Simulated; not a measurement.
# Simulated STM of Rh(110) with every second atom of each close-packed row removed, part 3 of 3

Wanted: filled- and empty-state images of Rh(110) with every second atom of each close-packed row removed.

Plane-wave DFT, r2SCAN, built-in PAW (the session's first sound run).

So far, work function, upper face (eV): step 2 (relaxing the slab) 4.46.

## 3. Images and spectra (continued)

Level of this step: plane-wave DFT, r2SCAN, built-in PAW; Tersoff-Hamann images.

Band density in the cb plane at fractional x = 0.000, with atoms of Rh within 0.2 Å of it.

Ten steps, logarithmic in the rise over the least value, from '0' (0.0 Å⁻³) to '9' (2.7 Å⁻³), each cell a mean:
```
00000000000124788974247886336899742100000000
00000000000023576753236665225788642000000000
00000000000012444321123332113455421000000000
00000000000012333220012322111232210000000000
00000000000013455542124554211111100000000000
00000000000024687863247776421100000000000000
00000000000024689973257887421100000000000000
00000000000024688973247887421100000000000000
00000000000013576752136665321111000000000000
00000000000012444321013433211222110000000000
00000000000012333220012222112344321000000000
00000000000013455542134553214676531000000000
00000000000124687863247776335899742100000000
00000000000124799974246885336899742100000000
```
Columns run along c (16.0 Å, from fractional 0.12 to 0.83 of the cell), rows up along b (5.4 Å). Atoms in or near the plane, at fractional coordinates: Rh at (0.38, 0.00), Rh at (0.38, 0.50), Rh at (0.50, 0.00), Rh at (0.50, 0.50), Rh at (0.61, 0.00).

By hand: a state at energy E under a flat barrier decays with κ = 0.512 √(barrier in eV) Å⁻¹. For the window at +0.3 V the mean barrier is 4.48 − (+0.15) = 4.33 eV, so κ = 1.07 Å⁻¹ for states at the zone centre; the fit gives 1.24 Å⁻¹. It is larger, as for states with momentum along the surface, which decay faster.

Over the biases and setpoints the corrugation runs from 0.49 to 0.73 Å.

## 4. A changed input

A run with a changed input: it repeats the earlier run that gave the images with kpoints.mp_grid.grid from [16, 12, 1] to [4, 3, 1]; its output block differs too.

Input file input.yaml:

```yaml
crystal:
  lattice:
    - [3.8, 0.0, 0.0]
    - [0.0, 5.374011537, 0.0]
    - [0.0, 0.0, 22.374011537]
  atoms:
    - { symbol: Rh, position: [0.0, 0.0, 0.3799050513] }
    - { symbol: Rh, position: [0.0, 0.5, 0.3799050513] }
    - { symbol: Rh, position: [0.5, 0.25, 0.4399525256] }
    - { symbol: Rh, position: [0.5, 0.75, 0.4399525256] }
    - { symbol: Rh, position: [0.0, 0.0, 0.4975499499] }
    - { symbol: Rh, position: [0.0, 0.5, 0.4988169279] }
    - { symbol: Rh, position: [0.5, 0.255948923, 0.5589768144] }
    - { symbol: Rh, position: [0.5, 0.744051077, 0.5589768144] }
    - { symbol: Rh, position: [0.0, 0.0, 0.6105551868] }
kpoints:
  mp_grid: { grid: [4, 3, 1] }
hamiltonian:
  xc: r2scan
scf:
  occupations: { method: fermi_dirac, width: 0.05 }
  convergence: { dr2_threshold: 1.0e-09 }
  n_extra_bands: 20
efield:
  axis: 3
  dipole_correction: true
  ramp_position: 0.97
  ramp_width: 0.06
output:
  band_densities: [{ e_range: [-1.0, 0] }, { e_range: [0, 1.0] }]
  write_potential: true
  write_density: true
  volumetric_format: npy
```

On the command line:

```bash
> dft run input.yaml --threads 4 --pin off --max-ram 6144MiB --backend cpu --events-out ev --progress --plain --runs-dir out
```

Numbers of over 12 decimals in the logs are rounded to 6 here.

The program printed:

```text
[...]
Crystal: 9 atoms, lattice volume = 456.905 Å³
Basis set: ecut = 500 eV, 11527 PW (Γ), exchange–correlation on 120×160×720 points (64 copies of the dense FFT grid, shifted against one another)
Bands: 97, of which v1, the nominal top of the filled ones, is band 77 counted from 1 (76 counted from 0)
Symmetry: 4 space group operations
[...]
k-points: 6 of 12
[...]
SCF iter   1: F=—  HF=-57729.648214 eV  |F-HF|=—  |Δ(HF+E_count)|=         —  Δρ=1.10e-2  dr2=1.10e0  dr2_τ=9.38e-2  ethr=1.77e-3  p=0.003 e·Å  D=1.03e-3 V/Å  ΔV_dip=-0.02 eV  dr2_dipole=1.82e-1  V_vac-E_F(+/−)=4.65/4.67 eV  ⟨swp⟩=8.7  Hψ=2566  notcnv=0  defer=10
[...]
SCF iter  17: F=-57729.717429 eV  HF=-57729.717429 eV  |F-HF|=4.51e-10  |Δ(HF+E_count)|=  7.57e-10  Δρ=2.20e-7  dr2=4.90e-10  dr2_τ=1.78e-11  ethr=1.00e-12  p=0.008 e·Å  D=3.02e-3 V/Å  ΔV_dip=-0.07 eV  dr2_dipole=3.92e-12  V_vac-E_F(+/−)=4.47/4.54 eV  ⟨swp⟩=4.2  Hψ=1531  notcnv=0
SCF 1 converged in 17 iterations: F = -57729.717429 eV  dr2 = 4.90e-10
[...]
SCF converged after 17 iterations
[...]
Free energy (F): -57729.717429 eV
[...]
Internal energy: -57729.542842 eV  (E = F + TS)
E sigma→0 (E₀):  -57729.630135 eV
Entropy (-TS):   -0.174587 eV (-19.399 meV/atom)
Fermi energy:    2.692765 eV
Dipole field:    D = 0.003023 V/Å  (p = 0.007633 e·Å, saw-weighted, corrected)
Work function:   Φ+ = 4.4676 eV   Φ− = 4.5352 eV
[...]
--- Band table (eV; the first three rows and the last of 6) ---
  k-point 0: bands = [... 73 lower, 2.6129, 2.8412, 2.8719, 2.8925, 3.1197, 3.1333, 3.1927, 3.4038, ... 16 higher]
  k-point 1: bands = [... 73 lower, 2.4116, 2.4987, 2.5238, 2.7005, 2.7490, 2.9462, 3.0654, 3.1147, ... 16 higher]
  k-point 2: bands = [... 73 lower, 2.3604, 2.5263, 2.7088, 2.7163, 2.8241, 2.9050, 3.2810, 3.3727, ... 16 higher]
  k-point 5: bands = [... 73 lower, 2.0136, 2.2550, 2.3140, 2.3705, 2.6688, 2.6796, 2.7439, 3.1300, ... 16 higher]
--- Band densities, each state counted as filled ---
  window                                       electrons  max residual (eV)  cut levels
  e_range: [-1, 0]                             16.166667             1.8e-6           0
  e_range: [0, 1]                              14.000000             9.8e-5           0
```

Wall time 36 s (4 threads of Arm Neoverse V1, shared host); peak memory 2 GiB.

| quantity | this run | earlier run | difference |
| --- | --- | --- | --- |
| work function, upper face (eV) | 4.468 | 4.476 | -0.0080 |
| work function, lower face (eV) | 4.535 | 4.530 | 0.0051 |
| dipole along the normal (e·Å) | 0.007633 | 0.006155 | 0.0015 |
| decay constant at -1 V (Å⁻¹) | 1.248 | 1.234 | 0.014 |
| corrugation at -1 V, setpoint from 3.5 Å (Å) | 0.5385 | 0.5267 | 0.012 |
| decay constant at +1 V (Å⁻¹) | 1.055 | 1.038 | 0.017 |
| corrugation at +1 V, setpoint from 3.5 Å (Å) | 0.6937 | 0.7227 | -0.029 |

What moves beyond 0.01 in its unit (for the dipole 0.5 % and 5e-5 e·Å, for corrugations under 0.1 Å a tenth of their size): dipole along the normal (+0.00148 e·Å), corrugation at +1 V, setpoint from 3.5 Å (-0.029 Å), decay constant at +1 V (+0.0174 Å⁻¹), decay constant at -1 V (+0.0137 Å⁻¹) and corrugation at -1 V, setpoint from 3.5 Å (+0.0118 Å).

The change shows in the results, which are not taken further.

## 5. The same run with other settings: efield.amplitude = 0.05

Another changed input: it repeats the earlier run that gave the images with efield.amplitude to 0.05; its output block differs too.

input.yaml, as its differences from that of step 4:

```diff
@@ -16,3 +16,3 @@
 kpoints:
-  mp_grid: { grid: [4, 3, 1] }
+  mp_grid: { grid: [16, 12, 1] }
 hamiltonian:
@@ -28,2 +28,3 @@
   ramp_width: 0.06
+  amplitude: 0.05
 output:
```

The program printed:

```text
[...]
Crystal: 9 atoms, lattice volume = 456.905 Å³
Basis set: ecut = 500 eV, 11527 PW (Γ), exchange–correlation on 120×160×720 points (64 copies of the dense FFT grid, shifted against one another)
Bands: 97, of which v1, the nominal top of the filled ones, is band 77 counted from 1 (76 counted from 0)
Symmetry: 4 space group operations
[...]
k-points: 63 of 192
[...]
SCF iter   1: F=—  HF=-57729.891788 eV  |F-HF|=—  |Δ(HF+E_count)|=         —  Δρ=1.83e-2  dr2=1.14e1  dr2_τ=1.71e-1  ethr=1.77e-3  p=0.003 e·Å  D=1.03e-3 V/Å  ΔV_dip=-0.02 eV  dr2_dipole=3.41e0  V_vac-E_F(+/−)=5.14/4.15 eV  ⟨swp⟩=8.4  Hψ=26797  notcnv=0  defer=212
[...]
SCF iter  18: F=-57729.839576 eV  HF=-57729.839576 eV  |F-HF|=4.37e-11  |Δ(HF+E_count)|=  7.28e-12  Δρ=1.24e-7  dr2=1.64e-10  dr2_τ=5.21e-12  ethr=1.00e-12  p=0.051 e·Å  D=2.03e-2 V/Å  ΔV_dip=-0.45 eV  dr2_dipole=1.15e-13  V_vac-E_F(+/−)=4.78/4.22 eV  ⟨swp⟩=5.4  Hψ=11965  notcnv=0
SCF 1 converged in 18 iterations: F = -57729.839576 eV  dr2 = 1.64e-10
[...]
SCF converged after 18 iterations
[...]
Free energy (F): -57729.839576 eV
[...]
Internal energy: -57729.684466 eV  (E = F + TS)
E sigma→0 (E₀):  -57729.762021 eV
Entropy (-TS):   -0.155110 eV (-17.234 meV/atom)
Fermi energy:    2.687091 eV
Dipole field:    D = 0.020254 V/Å  (p = 0.051142 e·Å, saw-weighted, corrected)
Work function:   not extracted (applied field tilts the vacuum); planar V_es + V_field profile in the machine report
[...]
--- Band table (eV; the first three rows and the last of 63) ---
  k-point 0: bands = [... 73 lower, 2.5957, 2.8359, 2.8638, 2.8699, 3.0955, 3.1071, 3.1659, 3.3859, ... 16 higher]
  k-point 1: bands = [... 73 lower, 2.5614, 2.7979, 2.8114, 2.8906, 3.0681, 3.1176, 3.1323, 3.3973, ... 16 higher]
  k-point 2: bands = [... 73 lower, 2.5043, 2.7045, 2.7916, 2.8537, 2.9300, 3.0794, 3.1602, 3.3550, ... 16 higher]
  k-point 62: bands = [... 73 lower, 1.9162, 2.0155, 2.2176, 2.2982, 2.4597, 2.5800, 2.6731, 3.0965, ... 16 higher]
--- Band densities, each state counted as filled ---
  window                                       electrons  max residual (eV)  cut levels
  e_range: [-1, 0]                             16.645833             5.7e-6           0
  e_range: [0, 1]                              13.708333             4.6e-4           0
```

Wall time 5.7 min (4 threads); peak memory 4.4 GiB; 23 min of CPU time.

Numbers from this step:

- energy at zero smearing: -57729.7620 eV
- dipole along the normal: 0.05114 e·Å
- decay constant at -1 V: 1.254 Å⁻¹
- decay constant at +1 V: 1.061 Å⁻¹

Tip height over the top atom over a1 and a2. Constant current at the density 4.516e-05 e/Å^3, sample bias -1 V.

Ten even steps from '_' (3.17 Å) to '@' (3.69 Å):
```
@@@@@@@@@@@@@@@@@@%%%%%%%%%%%%%%%%%%%%%%%%%%@@@@@@@@@@@@@@@@
@@@@@@@@@@@@@@%%%%%%%%%%%%%%%%%%%%%%%%%%%%%%%%%%@@@@@@@@@@@@
%%%%%%%%%%%%%%%%%%##########################%%%%%%%%%%%%%%%%
%%%%%%##############**********************##############%%%%
******************++++++++++++++++++++++++++****************
++++++++++++++==================================++++++++++++
====------------------::::::::::::::::::------------------==
::::::::::::::..................................::::::::::::
............______________________________________..........
____________________________________________________________
............______________________________________..........
::::::::::::::..................................::::::::::::
====------------------::::::::::::::::::------------------==
++++++++++++++==================================++++++++++++
******************++++++++++++++++++++++++++****************
%%%%%%##############**********************##############%%%%
%%%%%%%%%%%%%%%%%%##########################%%%%%%%%%%%%%%%%
@@@@@@@@@@@@@@%%%%%%%%%%%%%%%%%%%%%%%%%%%%%%%%%%@@@@@@@@@@@@
@@@@@@@@@@@@@@@@@@%%%%%%%%%%%%%%%%%%%%%%%%%%@@@@@@@@@@@@@@@@
@@@@@@@@@@@@@@@@@@@@%%%%%%%%%%%%%%%%%%%%%%@@@@@@@@@@@@@@@@@@
```
Columns: a1 from 0 to 0.967; rows upwards: a2 from 0 to 0.95.

Tip height over the top atom over a1 and a2. Constant current at the density 9.001e-05 e/Å^3, sample bias +1 V.

Ten even steps from '0' (3.05 Å) to '9' (3.77 Å):
```
999999998888777777788889999999
999999888877777777777888899999
888888887777666666677778888888
777777776666655555666667777777
666666665555544444555556666666
555555444443333333334444455555
333333333222222222222233333333
222222211111111111111111222222
111111100000000000000000111111
110000000000000000000000000001
111111100000000000000000111111
222222211111111111111111222222
333333333222222222222233333333
555555444443333333334444455555
666666665555544444555556666666
777777776666655555666667777777
888888887777666666677778888888
999999888877777777777888899999
999999998888777777788889999999
999999998888877777888889999999
```
Columns: a1 from 0 to 0.967; rows upwards: a2 from 0 to 0.95.

| quantity | this run | earlier run | difference |
| --- | --- | --- | --- |
| dipole along the normal (e·Å) | 0.05114 | 0.006155 | 0.045 |
| decay constant at -1 V (Å⁻¹) | 1.254 | 1.234 | 0.019 |
| corrugation at -1 V, setpoint from 3.5 Å (Å) | 0.5220 | 0.5267 | -0.0047 |
| decay constant at +1 V (Å⁻¹) | 1.061 | 1.038 | 0.023 |
| corrugation at +1 V, setpoint from 3.5 Å (Å) | 0.7164 | 0.7227 | -0.0063 |

The applied field differs between the two, so the dipoles differ in any case.

Besides the dipole, what moves beyond 0.01 in its unit (for the dipole 0.5 % and 5e-5 e·Å, for corrugations under 0.1 Å a tenth of their size): decay constant at +1 V (+0.0232 Å⁻¹) and decay constant at -1 V (+0.0192 Å⁻¹).

## 6. What came out

| Quantity | Value |
| --- | --- |
| work function | 4.48 eV |
| filled states, sample bias -0.3 V, setpoint the mean density at 3.5 Å | corrugation 0.66 Å, highest over Rh |
| filled states, sample bias -1 V, setpoint the mean density at 3.5 Å | corrugation 0.53 Å, highest over Rh |
| filled states, sample bias -2 V, setpoint the mean density at 3.5 Å | corrugation 0.49 Å, highest over Rh |
| empty states, sample bias +0.3 V, setpoint the mean density at 3.5 Å | corrugation 0.57 Å, highest 1.5 Å off the nearest upper atom (Rh) |
| empty states, sample bias +1 V, setpoint the mean density at 3.5 Å | corrugation 0.72 Å, highest over Rh |
| empty states, sample bias +2 V, setpoint the mean density at 3.5 Å | corrugation 0.73 Å, highest over Rh |

What this shows: The bright spots lie over Rh in the filled states and over a site between the upper atoms or, by bias and height, over Rh in the empty states, with corrugations from 0.49 to 0.73 Å. Between 3 and 5 Å the density falls as exp(−2κz) with κ from 1.01 to 1.25 Å⁻¹, so the current drops by a factor of 7.5 to 12 per ångström. The Tersoff-Hamann model takes an s-wave tip and leaves out forces between tip and sample. The in-plane cell was held at the value typed in, not relaxed. Spin-orbit coupling is left out, which matters for the bands of elements this heavy.

[Logs are printed without paths, hosts, clocks, repeated set-up lines and the standing remarks that a program may print on its own settings, such as how far it seeks lower states.]

[Hosts, paths, dates, database ids (printed as entryN), source tags and the programs' standing remarks are cut or masked in the printed files.]
